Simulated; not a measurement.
**Al(100) / 3 layers Fe(100) / Al(100): resistance against film thickness**

How does the resistance across the layers grow with the film in Al(100) / 3 layers Fe(100) / Al(100)?

Method: plane-wave DFT, LDA, PAW files, collinear spin; ballistic transport by layer matching (Landauer), zero bias.

### 1. Starting point

The cell holds 11 atoms: 8 Al and 3 Fe. Cell: a = 2.862 Å, b = 2.862 Å, c = 20.604 Å, α = 86.0°, β = 86.0°, γ = 90.0°. It derives from Al and Fe. Regions: lead, 8 atoms (8 Al); films, 3 atoms (3 Fe). The structure is stacked along c, and the current runs across the ab planes.

As a file:

```cif
data_structure
_symmetry_space_group_name_H-M 'P 1'
_symmetry_Int_Tables_number 1
_cell_length_a 2.8623
_cell_length_b 2.8623
_cell_length_c 20.6038
_cell_angle_alpha 86.017
_cell_angle_beta 86.017
_cell_angle_gamma 90.000
_cell_volume 167.99
loop_
_atom_site_label
_atom_site_type_symbol
_atom_site_fract_x
_atom_site_fract_y
_atom_site_fract_z
_atom_site_occupancy
Al1 Al 0.97532 0.97532 0.04936 1
Al2 Al 0.42597 0.42597 0.14807 1
Al3 Al 0.87661 0.87661 0.24678 1
Al4 Al 0.32726 0.32726 0.34549 1
Fe5 Fe 0.78505 0.78505 0.42990 1
Fe6 Fe 0.25000 0.25000 0.50000 1
Fe7 Fe 0.71495 0.71495 0.57010 1
Al8 Al 0.17274 0.17274 0.65451 1
Al9 Al 0.62339 0.62339 0.75322 1
Al10 Al 0.07403 0.07403 0.85193 1
Al11 Al 0.52468 0.52468 0.95064 1
```

### 2. With 3 layers

The film is laid into the lead at the lead's in-plane lattice, and the cell closes on the lead's own image. The mesh across the current, 26×26, is finer than the density's, because channels open and close sharply across the zone. Energies from -1 to 1 eV in steps of 0.036 eV cover the slope of the Fermi function at 300 K, so the program can form a conductance.

input.yaml reads:

```yaml
crystal:
  lattice:
    - [2.862347037, 0.0, 0.0]
    - [0.0, 2.862347037, 0.0]
    - [1.4311735185, 1.4311735185, 20.5041160168]
  atoms:
    - { symbol: Al, position: [0.9753222109, 0.9753222109, 0.0493555781] }
    - { symbol: Al, position: [0.4259666328, 0.4259666328, 0.1480667344] }
    - { symbol: Al, position: [0.8766110547, 0.8766110547, 0.2467778906] }
    - { symbol: Al, position: [0.3272554766, 0.3272554766, 0.3454890469] }
    - { symbol: Fe, position: [0.7850517917, 0.7850517917, 0.4298964167], spin: 3.0 }
    - { symbol: Fe, position: [0.25, 0.25, 0.5], spin: 3.0 }
    - { symbol: Fe, position: [0.7149482083, 0.7149482083, 0.5701035833], spin: 3.0 }
    - { symbol: Al, position: [0.1727445234, 0.1727445234, 0.6545109531] }
    - { symbol: Al, position: [0.6233889453, 0.6233889453, 0.7532221094] }
    - { symbol: Al, position: [0.0740333672, 0.0740333672, 0.8519332656] }
    - { symbol: Al, position: [0.5246777891, 0.5246777891, 0.9506444219] }
magnetization:
  spin_polarized: true
kpoints:
  mp_grid: { grid: [13, 13, 2] }
hamiltonian:
  xc: lda
scf:
  occupations: { method: fermi_dirac, width: 0.1 }
output:
  transmission: { leads: [[0, 1]], kmesh: [26, 26], e_range: [-1.0, 1.0], de: 0.036 }
  write_potential: true
  write_density: true
  volumetric_format: npy
  elf: true
```

Launch:

```sh
> dft run input.yaml --threads 4 --pin off --max-ram 8192MiB --backend cpu --events-out ev --progress --plain --runs-dir out
```

Numbers of over 12 decimals in the logs are rounded to 6 here.

Output:

```text
Warning: crystal.symmetry: narrowed to the stabiliser of the k-point mesh — unitary ops 16 → 4; excluded 12 operations that carry a point of the 13×13×2 mesh (shift [0, 0, 0]) off the mesh (the run samples exactly the mesh kpoints.mp_grid names, as under crystal.symmetry.detect: false, and its converged state has the mesh's symmetry, not the crystal's; ε∞, the Born charges and the force constants of a linear response (`dielectric:` by the response, `phonons.method: dfpt`) are averaged over those of the crystal's operations that the state keeps within a tolerance, where `mesh_tensors`, `unaveraged_element` or `gamma_mean_max_change_ev_ang2` stands beside them; [rest of the remark cut]
Engine: dft, x86_64-unknown-linux-gnu
Pseudopotentials: kind: paw
Pseudopotential: Al, paw, valence charge 3, recommended cutoff 420 eV (normal), Al.paw
Pseudopotential: Fe, paw, valence charge 16, recommended cutoff 420 eV (normal), Fe.paw
Functional definition: SPW92
  exchange = slater_x
  correlation = pw_c
Crystal: 11 atoms, lattice volume = 167.991 Å³
Basis set: ecut = 420 eV, 3289 PW (Γ)
Bands: 52, of which v1, the nominal top of the filled ones, is band 36 counted from 1 (35 counted from 0)
Symmetry: 4 space group operations
k-points: 98 of 338
Non-local potential: Al, projectors of the file, l = 0: 2, l = 1: 2, l = 2: 1
Non-local potential: Fe, projectors of the file, l = 0: 3, l = 1: 2, l = 2: 3, l = 3: 1
PAW form: soft (Blöchl's): semilocal exchange-correlation on the pseudo side does not see the compensation charge
PAW frozen core: Al, regenerated for the run's functional, and the local potential with it (the file was generated under x = pbe(κ = 0.804, μ = 0.219515), c = pbe(β = 0.066725))
PAW frozen core: Fe, regenerated for the run's functional, and the local potential with it (the file was generated under x = pbe(κ = 0.804, μ = 0.219515), c = pbe(β = 0.066725))
PAW one-centre angular grid: Al, 110 points (default); XC on 64 Gauss nodes
PAW one-centre angular grid: Fe, 590 points (default); XC on 64 Gauss nodes
Initial density: superposition of atomic densities (chi_scale 0.1, normalization cell)
Starting moments: Σ|m| = 9 μB on 3 of 11 sites
Initial wavefunctions: pseudopotential atomic-orbital guess
Functional: x = slater, c = lda
SCF iter   1: F=—  HF=-17362.560715 eV  |F-HF|=—  |Δ(HF+E_count)|=         —  Δρ=6.05e-2 (↑6.05e-2 ↓3.01e-2)  dr2=4.42e0  dr2_m=2.61e0  M=5.786 μB ∫|m|=6.162 μB  β_m=0.30  ethr=3.10e-3  ⟨swp⟩=8.4  Hψ=45671  notcnv=0  defer=29
Mixer restart at iter 1: flushing history
preconditioner: auto → Kerker (q_TF=auto, 2.369 Å⁻¹)  [metal: Δε(μ)=0.003 eV  Ē_g=6.165 eV  σ=0.100 eV  W_gap=0.01  n_scr=38 (ndim 8)  ℏωp=19.8 eV  f_vac=0.000  D(μ)=7.38/eV (n_scr^D=66)]
spin=Collinear: Kerker preconditioning applied to the charge; magnetization (m = ρ↑ − ρ↓) channel mixes plain (no charge-response kernel on spin).
SCF iter   2: F=—  HF=-17361.239491 eV  |F-HF|=—  |Δ(HF+E_count)|=    1.32e0  Δρ=2.60e-2 (↑1.80e-2 ↓2.60e-2)  dr2=1.32e1  dr2_m=5.97e-1  M=6.222 μB ∫|m|=6.653 μB  β_m=0.39  ethr=3.10e-3  ⟨swp⟩=2.1  Hψ=17665  notcnv=0  defer=324
SCF iter   3: F=—  HF=-17362.299864 eV  |F-HF|=—  |Δ(HF+E_count)|=    1.06e0  Δρ=2.07e-2 (↑1.25e-2 ↓2.07e-2)  dr2=1.44e1  dr2_m=3.18e-1  M=6.096 μB ∫|m|=6.566 μB  β_m=0.43  ethr=3.10e-3  ⟨swp⟩=2.2  Hψ=12503  notcnv=0  defer=206
SCF iter   4: F=—  HF=-17362.924095 eV  |F-HF|=—  |Δ(HF+E_count)|=   6.24e-1  Δρ=1.14e-2 (↑1.14e-2 ↓9.28e-3)  dr2=8.58e0  dr2_m=1.70e-2  M=6.084 μB ∫|m|=6.600 μB  β_m=0.51  ethr=3.10e-3  ⟨swp⟩=2.5  Hψ=14044  notcnv=0  defer=370
SCF iter   5: F=—  HF=-17362.598152 eV  |F-HF|=—  |Δ(HF+E_count)|=   3.26e-1  Δρ=1.20e-2 (↑3.20e-3 ↓1.20e-2)  dr2=5.37e-1  dr2_m=7.05e-2  M=6.089 μB ∫|m|=6.605 μB  β_m=0.76  ethr=3.10e-3  ⟨swp⟩=3.2  Hψ=16091  notcnv=0  defer=424
SCF iter   6: F=—  HF=-17362.795644 eV  |F-HF|=—  |Δ(HF+E_count)|=   1.97e-1  Δρ=9.67e-3 (↑9.67e-3 ↓7.69e-3)  dr2=1.68e0  dr2_m=5.27e-3  M=6.279 μB ∫|m|=6.817 μB  β_m=0.63  ethr=7.46e-4  ⟨swp⟩=3.0  Hψ=20370  notcnv=0  defer=438  recentre
SCF iter   7: F=—  HF=-17362.775880 eV  |F-HF|=—  |Δ(HF+E_count)|=   1.98e-2  Δρ=4.98e-3 (↑4.98e-3 ↓3.22e-3)  dr2=5.79e-2  dr2_m=9.85e-3  M=6.187 μB ∫|m|=6.723 μB  β_m=0.44  ethr=7.46e-4  ⟨swp⟩=2.8  Hψ=18738  notcnv=0  defer=424
SCF iter   8: F=—  HF=-17362.780250 eV  |F-HF|=—  |Δ(HF+E_count)|=   4.37e-3  Δρ=1.61e-3 (↑1.61e-3 ↓1.45e-3)  dr2=6.24e-3  dr2_m=2.43e-3  M=6.214 μB ∫|m|=6.754 μB  β_m=0.72  ethr=8.05e-5  ⟨swp⟩=2.1  Hψ=14830  notcnv=0  defer=402
SCF iter   9: F=—  HF=-17362.783085 eV  |F-HF|=—  |Δ(HF+E_count)|=   2.83e-3  Δρ=4.03e-4 (↑4.03e-4 ↓3.33e-4)  dr2=3.90e-4  dr2_m=1.76e-4  M=6.230 μB ∫|m|=6.774 μB  β_m=0.86  ethr=8.66e-6  ⟨swp⟩=2.0  Hψ=13034  notcnv=0  defer=404
SCF iter  10: F=—  HF=-17362.783198 eV  |F-HF|=—  |Δ(HF+E_count)|=   1.13e-4  Δρ=5.56e-5 (↑4.22e-5 ↓5.56e-5)  dr2=3.10e-5  dr2_m=1.55e-7  M=6.231 μB ∫|m|=6.777 μB  β_m=0.93  ethr=5.42e-7  ⟨swp⟩=1.7  Hψ=12390  notcnv=0  defer=406
SCF iter  11: F=—  HF=-17362.783201 eV  |F-HF|=—  |Δ(HF+E_count)|=   2.89e-6  Δρ=2.84e-5 (↑2.57e-5 ↓2.84e-5)  dr2=2.73e-5  dr2_m=1.17e-7  M=6.231 μB ∫|m|=6.777 μB  β_m=0.96  ethr=4.30e-8  ⟨swp⟩=1.6  Hψ=10916  notcnv=0  defer=406
SCF iter  12: F=—  HF=-17362.783201 eV  |F-HF|=—  |Δ(HF+E_count)|=   1.47e-7  Δρ=2.94e-5 (↑2.02e-5 ↓2.94e-5)  dr2=4.03e-6  dr2_m=1.25e-7  M=6.232 μB ∫|m|=6.777 μB  β_m=0.95  ethr=3.79e-8  ⟨swp⟩=1.6  Hψ=11172  notcnv=0  defer=406
SCF iter  13: F=—  HF=-17362.783201 eV  |F-HF|=—  |Δ(HF+E_count)|=   1.71e-7  Δρ=5.04e-6 (↑3.06e-6 ↓5.04e-6)  dr2=1.12e-7  dr2_m=1.74e-9  M=6.232 μB ∫|m|=6.777 μB  β_m=0.98  ethr=5.60e-9  ⟨swp⟩=1.9  Hψ=12199  notcnv=0  defer=406
SCF iter  14: F=—  HF=-17362.783201 eV  |F-HF|=—  |Δ(HF+E_count)|=   3.75e-9  Δρ=8.93e-7 (↑8.93e-7 ↓4.43e-7)  dr2=2.36e-9  dr2_m=1.19e-10  M=6.232 μB ∫|m|=6.777 μB  β_m=0.94  ethr=1.56e-10  ⟨swp⟩=2.0  Hψ=13085  notcnv=0  defer=406
SCF iter  15: F=-17362.783201 eV  HF=-17362.783201 eV  |F-HF|=1.47e-8  |Δ(HF+E_count)|=  8.15e-10  Δρ=1.04e-6 (↑5.79e-7 ↓1.04e-6)  dr2=1.50e-8  dr2_m=1.46e-10  M=6.232 μB ∫|m|=6.777 μB  ethr=3.28e-12  ⟨swp⟩=8.2  Hψ=34868  notcnv=0
SCF 1 converged in 15 iterations: F = -17362.783201 eV  dr2 = 1.50e-8
  greatest PAW one-centre occupation: 1.003 electrons in one spin orbital (limit 2), on the Fe atom at site 5 (counted from 0), in its partial waves of l = 1
transmission: 991 of 9882 steps passed
transmission: 1978 of 9882 steps passed
[...]
transmission: 9882 of 9882 steps passed
SCF converged after 15 iterations
Magnetization: 6.2316 μB (39.1158 up, 32.8842 down)
Absolute magnetization: 6.7796 μB (∫|ρ↑−ρ↓|, with the PAW one-centre terms)
Spin contamination: 0.3444 ħ² per cell (⟨S²⟩ above its minimum at these occupations)
Per-site moments (μB) at R_I (Å): [(-0.0024816, 1.180718), (0.00201591, 1.180718), (0.000473381, 1.180718), (-0.042628, 1.098508), (2.007925, 1.024020), (2.353244, 1.024020), (2.007925, 1.024020), (-0.042628, 1.098508), (0.000473381, 1.180718), (0.00201591, 1.180718), (-0.0024816, 1.180718)]
Free energy (F): -17362.783201 eV
Harris-Foulkes:  -17362.783201 eV  (|F-HF|=1.47e-8)
Internal energy: -17362.553340 eV  (E = F + TS)
E sigma→0 (E₀):  -17362.668270 eV
Entropy (-TS):   -0.229861 eV (-20.896 meV/atom)
Fermi energy:    9.669620 eV
--- Per-component energies (eV) ---
  E_band       = -917.843636
  E_kinetic    = 1232.917009
  E_local      = -47963.895032  (includes V_loc(G=0)·N_el)
  E_nonlocal   = 757.164884
  E_hartree    = 23336.206743
  E_xc         = -663.703909
  E_vxc        = -686.100759  (∫ρ·V_xc dr)
  E_paw        = -7464.278801  (= ΣΔE_a)
  E_vpaw       = -930.310386  (= ΣTr[D̂ρ^β])
  E_aug_tail   = 0.002331  (compensation charges beyond the density's cutoff)
  E_ewald      = 13401.383096
  E_core_change = 1.650339  (= ΣΔE_core)
  E_smearing   = -0.229861  (= −TS)
  E_closure    = 0.000000  (closes the sum)
  Σ components = -17362.783201   (vs F -17362.783201, Δ=0.00e0)
--- Band table (eV; the first three rows and the last of 196) ---
  k-point 0 ↑: bands = [... 32 lower, 8.6593, 9.0302, 9.0548, 9.0549, 9.4281, 9.5762, 12.2994, 12.3197, ... 12 higher]
  k-point 1 ↑: bands = [... 32 lower, 8.6593, 8.9164, 9.0547, 9.0549, 9.4281, 10.1701, 11.0210, 13.8225, ... 12 higher]
  k-point 2 ↑: bands = [... 32 lower, 8.5611, 8.9615, 9.0274, 9.1589, 9.3919, 9.6573, 12.2809, 12.5489, ... 12 higher]
  k-point 97 ↓: bands = [... 32 lower, 9.3826, 9.4002, 9.4270, 9.6564, 9.7923, 10.0407, 10.1789, 10.2513, ... 12 higher]
--- Transmission ---
  basis      : 69 plane waves across, 27 finite elements along
  points     : 183, standing for a mesh of 26 x 26
  filling    : by the input's occupations and mesh, since the crystals that have channels conduct as metals do. If one of these is a semiconductor, that mesh has misplaced its level
  energies   : 56 from -1.000000 to 0.980000 eV about the Fermi level, 0.036000 eV apart; the leads are filled to 0.000000 eV, and channels, transmission and decay are at 0.008000 eV
  crystal 0  : Al1, at the sites [0, 1], period 2.0240 Å, over 16.19 Å; its Hamiltonian steps by up to 12.3 meV
    offset         : up to 0.0000 Å between an atom of the period and one for which it stands
    filled         : 29.4 meV under the level at which it is neutral
    channels       : 1.628698e0 up, 1.628698e0 down
    conductance    : 1.5412e15 S/m² at 300 K; may be off by some 0.0 % by where its bands' edges are placed, 5.4 % from the k-mesh, 0.1 % from the distance to neutral
    slowest decay  : 0.0227 /Å at (0.5000, 0.4615)
  junction   : crystal 0 to crystal 0, 0.70 to 19.18 Å
    transmission   : 5.156929e-1 up, 4.177150e-1 down
    conductance    : 4.4379e14 S/m² at 300 K (4.1409e14 on every other point, 4.4378e14 on every other energy)
    error estimate : 0.0 % from the energy spacing and 0.0 % from band edges of the leads and from resonances (wavevectors taken as independent; lower de), 10.0 % from the k-mesh, 5.1 % from the steps of its leads' Hamiltonians or their offsets (lay more layers), 2.2 % from the distance to neutral
    resistance     : 1.5958e-3 Ω µm² beyond half of each lead's own
```

Elapsed: 3.3 min, on 4 threads of AMD EPYC 9R45, shared host; peak memory 1.3 GiB; 12 min of CPU time.

This step gave:

```yaml
free_energy: -17362.7832 eV
energy_at_zero_smearing: -17362.6683 eV
fermi_energy: 9.670 eV
magnetization: 6.232 μB
absolute_magnetization: 6.780 μB
cell_area: 8.193 Å²
step_of_the_lead_s_potential: 12.3 meV
ballistic_conductance_of_the_lead: 1.54e15 S/m²
estimated_errors_of_the_lead_s_conductance: 0, 5.4, 0.1 % (band edges, k-mesh, distance from neutral)
lead_conductance_per_cell: 1.630 G₀
conductance_of_the_junction: 4.44e14 S/m²
junction_conductance_per_cell: 0.4693 G₀
estimated_errors_of_the_junction_s_conductance: 0, 0, 10, 5.1, 2.2 % (energy step, band edges, k-mesh, leads' steps, distance from neutral)
area_resistance_that_the_stack_adds_contact_term_taken_off_spin_by_spin: 1.596 fΩ m²
```

Per spin. Transmission, zone mean against energy, zero at the Fermi level:

```
energy (eV)   T up  T down
     -1.000  0.302   0.523
     -0.964  0.303   0.540
     -0.892  0.277   0.549
     -0.856  0.295   0.555
     -0.784  0.423   0.544
     -0.748  0.463   0.518
     -0.676  0.537   0.484
     -0.640  0.521   0.488
     -0.568  0.628   0.510
     -0.532  0.720   0.524
     -0.460  0.574   0.483
     -0.424  0.536   0.474
     -0.352  0.527   0.498
     -0.316  0.561   0.477
     -0.244  0.527   0.512
     -0.208  0.518   0.519
     -0.136  0.528   0.502
     -0.100  0.511   0.476
     -0.028  0.525   0.444
      0.008  0.516   0.418
      0.080  0.512   0.373
      0.116  0.504   0.363
      0.188  0.529   0.374
      0.224  0.535   0.391
      0.296  0.526   0.359
      0.332  0.535   0.337
      0.404  0.556   0.312
      0.440  0.561   0.247
      0.512  0.569   0.162
      0.548  0.578   0.149
      0.620  0.589   0.179
      0.656  0.596   0.183
      0.728  0.610   0.232
      0.764  0.607   0.250
      0.836  0.614   0.289
      0.872  0.625   0.266
      0.944  0.660   0.304
      0.980  0.664   0.308
```

Per spin. Table of open channels, zone mean by energy, zero at the Fermi level:

| energy (eV) | lead up | lead down |
| --- | --- | --- |
| -1.000 | 1.53 | 1.53 |
| -0.928 | 1.58 | 1.58 |
| -0.856 | 1.59 | 1.58 |
| -0.784 | 1.58 | 1.56 |
| -0.712 | 1.58 | 1.58 |
| -0.676 | 1.58 | 1.58 |
| -0.604 | 1.55 | 1.55 |
| -0.532 | 1.55 | 1.55 |
| -0.460 | 1.56 | 1.55 |
| -0.388 | 1.56 | 1.56 |
| -0.316 | 1.56 | 1.55 |
| -0.244 | 1.62 | 1.62 |
| -0.172 | 1.62 | 1.62 |
| -0.100 | 1.61 | 1.59 |
| -0.028 | 1.64 | 1.63 |
| 0.008 | 1.63 | 1.63 |
| 0.080 | 1.65 | 1.65 |
| 0.152 | 1.65 | 1.65 |
| 0.224 | 1.70 | 1.70 |
| 0.296 | 1.74 | 1.76 |
| 0.368 | 1.76 | 1.76 |
| 0.440 | 1.79 | 1.79 |
| 0.512 | 1.77 | 1.77 |
| 0.584 | 1.77 | 1.77 |
| 0.656 | 1.78 | 1.77 |
| 0.692 | 1.79 | 1.79 |
| 0.764 | 1.77 | 1.82 |
| 0.836 | 1.80 | 1.80 |
| 0.908 | 1.80 | 1.82 |
| 0.980 | 1.85 | 1.84 |

Transmission over k1 and k2. At 0.0080 eV from the Fermi level, spin up.

Values, 12 rows by 16 columns, each cell a mean:
```
1.15 1.35 0.69 0.90 0.80 0.57 0.39 0.65 0.47 0.48 0.43 0.67 0.85 0.82 0.86 1.54
1.24 0.66 0.57 0.37 0.22 0.30 0.29 0.35 0.44 0.36 0.35 0.17 0.30 0.43 0.61 0.77
1.16 0.77 0.36 0.08 0.04 0.25 0.56 0.37 0.23 0.50 0.46 0.15 0.04 0.16 0.50 0.95
0.92 0.52 0.26 0.16 0.37 0.82 0.61 0.39 0.34 0.45 0.74 0.70 0.20 0.24 0.29 0.69
0.71 0.31 0.30 0.48 0.63 0.55 0.39 0.30 0.28 0.32 0.44 0.61 0.59 0.43 0.23 0.45
0.41 0.49 0.46 0.22 0.34 0.34 0.29 0.25 0.24 0.26 0.30 0.36 0.31 0.39 0.33 0.55
0.65 0.53 0.33 0.43 0.43 0.40 0.32 0.27 0.25 0.28 0.34 0.43 0.42 0.42 0.34 0.63
0.78 0.37 0.34 0.28 0.66 0.72 0.48 0.34 0.31 0.38 0.56 0.78 0.49 0.38 0.20 0.53
1.04 0.66 0.22 0.08 0.12 0.60 0.66 0.39 0.34 0.47 0.74 0.38 0.07 0.09 0.39 0.83
1.26 0.70 0.44 0.19 0.07 0.26 0.43 0.39 0.34 0.48 0.40 0.12 0.10 0.28 0.51 0.95
1.33 0.95 0.60 0.56 0.46 0.30 0.22 0.42 0.38 0.33 0.23 0.34 0.52 0.50 0.80 0.98
1.02 1.34 1.12 1.18 1.03 0.82 0.65 0.65 0.38 0.64 0.69 0.91 1.09 1.22 1.15 1.21
```
Columns: k1 (b1) from -0.5 to 0.462; rows upwards: k2 (b2) from -0.5 to 0.462.

Open channels over k1 and k2. At 0.0080 eV from the Fermi level, spin up.

Ten even steps from '0' (0.00) to '9' (4.00):
```
09925555555555555555555299
99772555555555555555552779
52777555522222222255557772
55277752222222222222577725
55557722222222222222277555
55555222225555555222225555
55552222555555555552222555
55552225222222222225222555
55522225222222222225222255
55522255222222222225522255
55522255222222222225522255
55522255222222222225522255
55522255222222222225522255
55522255222222222225522255
55522255222222222225522255
55522255222222222225522255
55522225222222222225222255
55552225222222222225222555
55552222555555555552222555
55555222225555555222225555
55557722222222222222277555
55277752222222222222577725
52777555522222222255557772
99772555555555555555552779
09925555555555555555555299
90955555555555555555555590
```
Columns: k1 (b1) from -0.5 to 0.462; rows upwards: k2 (b2) from -0.5 to 0.462.

Transmission over k1 and k2. At 0.0080 eV from the Fermi level, spin down.

Values, 12 rows by 16 columns, each cell a mean:
```
1.15 1.28 0.74 0.47 0.69 1.12 0.77 0.81 0.50 0.77 0.89 1.04 0.55 0.63 0.81 1.44
0.77 0.76 0.67 0.31 0.22 0.64 0.64 0.27 0.31 0.33 0.75 0.47 0.19 0.46 0.77 0.64
0.54 0.50 0.26 0.04 0.01 0.08 0.06 0.05 0.08 0.04 0.09 0.05 0.01 0.08 0.40 0.53
1.09 1.01 0.60 0.15 0.01 0.00 0.01 0.03 0.04 0.02 0.01 0.00 0.02 0.30 0.79 1.07
0.74 0.79 0.64 0.13 0.03 0.01 0.00 0.01 0.06 0.00 0.00 0.02 0.03 0.35 0.70 0.78
0.77 0.48 0.35 0.09 0.07 0.02 0.04 0.05 0.04 0.06 0.03 0.04 0.08 0.19 0.36 0.64
0.86 0.73 0.35 0.06 0.05 0.01 0.01 0.00 0.07 0.00 0.01 0.03 0.05 0.14 0.49 0.84
0.98 0.92 0.81 0.21 0.01 0.00 0.00 0.01 0.03 0.01 0.00 0.01 0.03 0.51 0.82 0.96
0.87 0.78 0.35 0.05 0.00 0.01 0.02 0.05 0.06 0.04 0.01 0.00 0.01 0.10 0.57 0.84
0.58 0.56 0.42 0.11 0.04 0.30 0.31 0.10 0.17 0.11 0.40 0.16 0.04 0.21 0.52 0.58
1.13 1.02 0.83 0.45 0.49 0.92 0.75 0.49 0.33 0.58 0.83 0.81 0.39 0.59 0.96 0.89
0.99 1.32 0.79 0.46 0.75 1.17 0.76 0.93 0.67 0.76 0.93 1.08 0.59 0.64 0.90 1.18
```
Columns: k1 (b1) from -0.5 to 0.462; rows upwards: k2 (b2) from -0.5 to 0.462.

Spin density in the ca plane at fractional y = 0.074, with atoms of Al within 0.2 Å of it.

Ten even steps from '0' (0.0 e/Å³) to '9' (1.0 e/Å³), each cell a mean:
```
00000000000000000000000010000000000000000000
00000000000000000000000011000000000000000000
00000000000000000000000000000000000000000000
00000000000000000000000000000000000000000000
00000000000000000000000000014310000000000000
00000000000000000000000000029820000000000000
00000000000000000000000000016620000000000000
00000000000000000000000000001100000000000000
```
Columns run along c (16.0 Å, from fractional 0.00 to 0.78 of the cell), rows up along a (2.9 Å).

ELF in the ca plane at fractional y = 0.074, with atoms of Al within 0.2 Å of it. It is the smooth field of the valence electrons, not physical close to the nuclei.

Values, 5 rows by 16 columns, each cell a mean:
```
0.36 0.23 0.45 0.36 0.47 0.30 0.50 0.44 0.20 0.21 0.26 0.24 0.33 0.54 0.56 0.47
0.59 0.56 0.55 0.51 0.57 0.50 0.54 0.49 0.22 0.21 0.29 0.22 0.28 0.58 0.54 0.60
0.58 0.57 0.60 0.63 0.54 0.53 0.56 0.49 0.37 0.24 0.24 0.25 0.38 0.51 0.56 0.54
0.57 0.55 0.57 0.58 0.56 0.53 0.56 0.44 0.45 0.25 0.44 0.24 0.44 0.12 0.41 0.37
0.31 0.24 0.47 0.41 0.56 0.48 0.55 0.52 0.30 0.23 0.28 0.24 0.43 0.15 0.39 0.33
```
Columns run along c (16.0 Å, from fractional 0.00 to 0.78 of the cell), rows up along a (2.9 Å).

Electrostatic potential energy in the ca plane at fractional y = 0.074, with atoms of Al within 0.2 Å of it. With pseudopotentials it is smooth inside the atoms' cores, unlike the true potential.

Values in eV, 5 rows by 16 columns, each cell a mean:
```
 -3  -6   9  11  -2  -7   9  10   2   3   9   9   9   1   5  10
  5   2   9   8   4  -2   8   8   4   4  10   8   9   9  10   9
 10   9   8   4   9   9   5  -2   9   7  -4   8   9   0   6  10
  3   1   8   6   9   9   4  -5   9   5 -10   4   7  -5  -2  11
 -4  -5   9  10   2  -3   7   4   8   7  -7   6   8  -5  -2  11
```
Columns run along c (16.0 Å, from fractional 0.00 to 0.78 of the cell; values clipped at the 3rd and 97th percentile), rows up along a (2.9 Å).

The lead's potential steps by 12 meV from period to period, small in itself. The program estimates the junction's conductance to 10 % from the k-mesh, 2.2 % from the leads' distance from neutral and 5.1 % from their steps.

By hand: 1/G − 1/G_lead = 1/0.4438 − 1/1.541 = 1.60 fΩ m² with G in 10¹⁵ S/m².

(Part 1 of 3 ends here.)

[Logs are printed without paths, hosts, clocks, repeated set-up lines and the standing remarks that a program may print on its own settings, such as how far it seeks lower states.]

[Hosts, paths, dates, database ids (printed as entryN), source tags and the programs' standing remarks are cut or masked in the printed files.]
